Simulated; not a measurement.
# F-terminated C(111) slab, 1 bilayer: phonon inputs changed

Aim: a phonon run on F-terminated C(111) slab, 1 bilayer at the usual settings, then tests of other inputs against it.

Main program and level: unnamed code; DFT PBE, scalar-relativistic, plane waves, PAW.

This is a report of a sequence of runs, with most program output left out.

## (1) The starting structure

The cell holds 4 atoms: 2 C and 2 F. Cell: a = 2.606 Å, b = 2.606 Å, c = 30.351 Å, α = 90.0°, β = 90.0°, γ = 120.0°. Vacuum lies along c.

## (2) Modes at Γ

The cell comes from relaxations at this level that are not shown. The zone centre comes first: it holds the modes that light can see, as far as symmetry allows. The response to a homogeneous field gives the Born charges and the dielectric tensor.

File input.yaml:

```yaml
crystal:
  lattice:
    - [2.6061419076, 2.9803e-06, 0.0]
    - [-1.3030735348, 2.2569836076, 0.0]
    - [0.0, 0.0, 30.3505438204]
  atoms:
    - { symbol: C, position: [0.0, 0.0, 0.26000765] }
    - { symbol: C, position: [0.3333333333, 0.6666666667, 0.2762361187] }
    - { symbol: F, position: [0.0, 0.0, 0.2148061178] }
    - { symbol: F, position: [0.3333333333, 0.6666666667, 0.3214376509] }
  periodic: [true, true, false]
kpoints:
  mp_grid: { grid: [12, 12, 1] }
hamiltonian:
  xc: pbe
scf:
  occupations: { method: fixed }
output:
  eigenvalues: true
phonons:
  method: dfpt
  dielectric: true
```

Run with:

```console
> dft run input.yaml --threads 8 --pin off --max-ram 14336MiB --backend cpu --events-out ev --progress --plain --runs-dir out
```

It took 18 s on 8 threads of Arm Neoverse V2, shared host; peak memory 0.86 GiB; 2.1 min of CPU time.

Numbers from this step:

| Property | Result |
| --- | --- |
| gap on the k-mesh | 3.209 eV |
| sum-rule residual before enforcement | 1.82e-4 eV/Å² |
| miss of the charge sum rule | 4.78e-5 e |
| point group | -3m |
| area per atom | 1.471 Å² |
| highest optical mode at the zone centre (no LO-TO term) | 1297 cm⁻¹ |
| lowest optical zone-centre mode | 255.3 cm⁻¹ |
| largest Born charge (third of the trace) | 0.3012 e |

Without the LO-TO term. Patterns of degenerate modes are one choice out of their space. Modes at Γ, with each element's share of the kinetic energy:

| mode | frequency (cm⁻¹) | symmetry | C % | F % |
| --- | --- | --- | --- | --- |
| 1 | 0.0 | acoustic | 39 | 61 |
| 2 | 0.0 | acoustic | 39 | 61 |
| 3 | 0.0 | acoustic | 39 | 61 |
| 4 | 255.3 | Eg | 1 | 99 |
| 5 | 255.3 | Eg | 1 | 99 |
| 6 | 318.0 | Eu | 61 | 39 |
| 7 | 318.0 | Eu | 61 | 39 |
| 8 | 673.6 | A1g | 8 | 92 |
| 9 | 1187.3 | Eg | 99 | 1 |
| 10 | 1187.3 | Eg | 99 | 1 |
| 11 | 1195.7 | A2u | 61 | 39 |
| 12 | 1296.7 | A1g | 92 | 8 |

Displacements in mode 4 (255.3 cm⁻¹), the largest set to 1:
```
C1  -0.12  0.03  0.00
C2   0.12 -0.03  0.00
F3  -1.00  0.21  0.00
F4   1.00 -0.21  0.00
```

Displacements in mode 11 (1195.7 cm⁻¹), the largest set to 1:
```
C1   0.00  0.00  1.00
C2   0.00  0.00  1.00
F3   0.00  0.00 -0.63
F4   0.00  0.00 -0.63
```

Before it was imposed, the acoustic sum rule was missed by 1.8e-4 eV/Å² and the charge sum rule by 4.8e-5 e. Small misses are needed for a sound result but don't prove that mesh and cutoff are converged. The lowest optical mode is real, 255 cm⁻¹.

## (3) Phonons on a q mesh

Stability and thermal properties need the whole zone. Linear response on a 6×6×1 q mesh gives force constants as far as a supercell of that size would, and the tensors from the zone-centre run are typed in so that the long-range dipole term is interpolated apart.

input.yaml, the sections that differ from step 2:

```yaml
phonons:
  method: dfpt
  qmesh: [6, 6, 1]
  temperatures: { t_max: 1000, t_step: 50 }
  qpath:
    path:
      - [0.0, 0.0, 0.0]
      - [0.5, 0.0, 0.0]
      - [0.33333333, 0.33333333, 0.0]
      - [0.0, 0.0, 0.0]
    npoints: 10
  isolated: true
  non_analytic_term:
    high_frequency_dielectric_tensor: [[1.3992, 0.0, 0.0], [0.0, 1.3992, 0.0], [0.0, 0.0, 1.1136]]
    born_effective_charges:
      - { species: C, tensor: [[0.2874, 0.0, 0.0], [0.0, 0.2874, 0.0], [0.0, 0.0, 0.3289]] }
      - { species: C, tensor: [[0.2874, 0.0, 0.0], [0.0, 0.2874, 0.0], [0.0, 0.0, 0.3289]] }
      - { species: F, tensor: [[-0.2874, 0.0, 0.0], [0.0, -0.2874, 0.0], [0.0, 0.0, -0.3289]] }
      - { species: F, tensor: [[-0.2874, 0.0, 0.0], [0.0, -0.2874, 0.0], [0.0, 0.0, -0.3289]] }
    source: "zone-centre run at this cell"
# crystal, kpoints, hamiltonian, scf, output: as in step 2
```

The job ended after 3.9 min (8 threads; peak memory 1.2 GiB; 30 min of CPU time).

This step gave:

```yaml
sum_rule_residual_before_enforcement: 9.35e-6 eV/Å²
lowest_frequency_on_the_path: 0 cm⁻¹
highest_frequency_on_the_path_or_at_a_solved_wavevector: 1297 cm⁻¹
mean_frequency: 654.3 cm⁻¹
lowest_mode_on_the_q_mesh_acoustic_modes_at_gamma_apart: 75.33 cm⁻¹
zero_point_energy_per_atom: 121.7 meV
heat_capacity_at_300_k: 12.96 J/(mol atoms K)
vibrational_entropy_at_300_k: 10.67 J/(mol atoms K)
```

Frequencies (cm⁻¹) solved at each irreducible wavevector; negative means imaginary. Frequencies by wavevector, by row:

| q in reciprocal lattice units | star | mode 1 | mode 2 | mode 3 | mode 4 | mode 10 | mode 11 | mode 12 |
| --- | --- | --- | --- | --- | --- | --- | --- | --- |
| 0 0 0 | 1 | 0 | 0 | 0 | 255.3 | 1187 | 1196 | 1297 |
| 0 0.1667 0 | 6 | 75.3 | 146.3 | 210.6 | 261.8 | 1147 | 1186 | 1233 |
| 0 0.3333 0 | 6 | 196.7 | 200.3 | 282.2 | 298.2 | 1099 | 1134 | 1187 |
| 0 -0.5 0 | 3 | 216 | 262.5 | 292.3 | 319.7 | 1089 | 1095 | 1147 |
| 0.1667 0.1667 0 | 6 | 155.2 | 214.1 | 257.1 | 301.5 | 1107 | 1164 | 1166 |
| 0.1667 0.3333 0 | 12 | 226.9 | 253 | 297.1 | 333.6 | 1082 | 1092 | 1118 |
| 0.3333 0.3333 0 | 2 | 263.2 | 263.2 | 299.6 | 355.8 | 1079 | 1086 | 1086 |

Symmetry leaves 7 wavevectors to solve. The lowest mode among them, the acoustic zeros apart, lies at q = (0, 0.167, 0) and is real, 75.3 cm⁻¹.

## (4) Test: a key typed from memory

The change under test: a key typed from memory. Against the base run the input also has no typed dielectric and Born tensors, no q mesh and a cap on SCF iterations.

input.yaml, the sections that differ from step 3:

```yaml
scf:
  occupations: { method: fixed }
  max_iter: 80
phonons:
  method: dfpt
  nq: [2, 2, 2]
# crystal, kpoints, hamiltonian, output: as in step 3
```

Wall time 0.5 s (8 threads); peak memory 0.022 GiB.

The input was rejected at the start.

The program's message: “Error: YAML parse error: error: line 23 column 3: unknown field `nq`, expected one of method, supercell, amplitude, qpath, qmesh, interpolated_qmesh, qpoints, eigenvectors, temperatures, dr2_threshold …”

A key was misspelt on purpose.

## (5) Test: symmetry off

The change under test: symmetry off. The result should not change, only the cost. Against the base run the input also has no typed dielectric and Born tensors and no q mesh.

input.yaml: that of step 4 with these lines changed.

```diff
@@ -10,2 +10,3 @@
     - { symbol: F, position: [0.3333333333, 0.6666666667, 0.3214376509] }
+  symmetry: { detect: false }
   periodic: [true, true, false]
@@ -17,3 +18,2 @@
   occupations: { method: fixed }
-  max_iter: 80
 output:
@@ -22,2 +22 @@
   method: dfpt
-  nq: [2, 2, 2]
```

The job ended after 34 s (8 threads; peak memory 0.97 GiB).

This step gave:

```yaml
sum_rule_residual_before_enforcement: 1.89e-4 eV/Å²
```

Without the LO-TO term. Patterns of degenerate modes are one choice out of their space. The modes at Γ (shares of kinetic energy by element, %):

| mode | frequency (cm⁻¹) | symmetry | C % | F % |
| --- | --- | --- | --- | --- |
| 1 | 0.0 | acoustic | 39 | 61 |
| 2 | 0.0 | acoustic | 39 | 61 |
| 3 | 0.0 | acoustic | 39 | 61 |
| 4 | 255.3 | Eg | 1 | 99 |
| 5 | 255.3 | Eg | 1 | 99 |
| 6 | 318.0 | Eu | 61 | 39 |
| 7 | 318.0 | Eu | 61 | 39 |
| 8 | 673.6 | A1g | 8 | 92 |
| 9 | 1187.2 | Eg | 99 | 1 |
| 10 | 1187.2 | Eg | 99 | 1 |
| 11 | 1195.7 | A2u | 61 | 39 |
| 12 | 1296.7 | A1g | 92 | 8 |

With symmetry off the modes at Γ move by less than 0.1 cm⁻¹.

## (6) Summary of results

| Item | Value |
| --- | --- |
| highest optical mode at the zone centre (no LO-TO term), base | 1297 cm⁻¹ |
| lowest optical zone-centre mode, base | 255 cm⁻¹ |
| highest optical mode at the zone centre (no LO-TO term), symmetry off | 1297 cm⁻¹ |
| lowest optical zone-centre mode, symmetry off | 255 cm⁻¹ |

With a key typed from memory the run was refused at the start: a misspelt key. With symmetry off the modes at Γ move by less than 0.1 cm⁻¹. In a sheet or slab the interpolated bending branch near Γ is rough, since the rotational sum rule isn't imposed. Dielectric tensors refer to the cell with its vacuum. The starting cell was built on a prototype and not taken from a measurement. These are harmonic frequencies at zero temperature: anharmonic shifts, linewidths and thermal expansion are left out.

[Logs are printed without paths, hosts, clocks, repeated set-up lines and the standing remarks that a program may print on its own settings, such as how far it seeks lower states.]

[Hosts, paths, dates, database ids (printed as entryN), source tags and the programs' standing remarks are cut or masked in the printed files.]
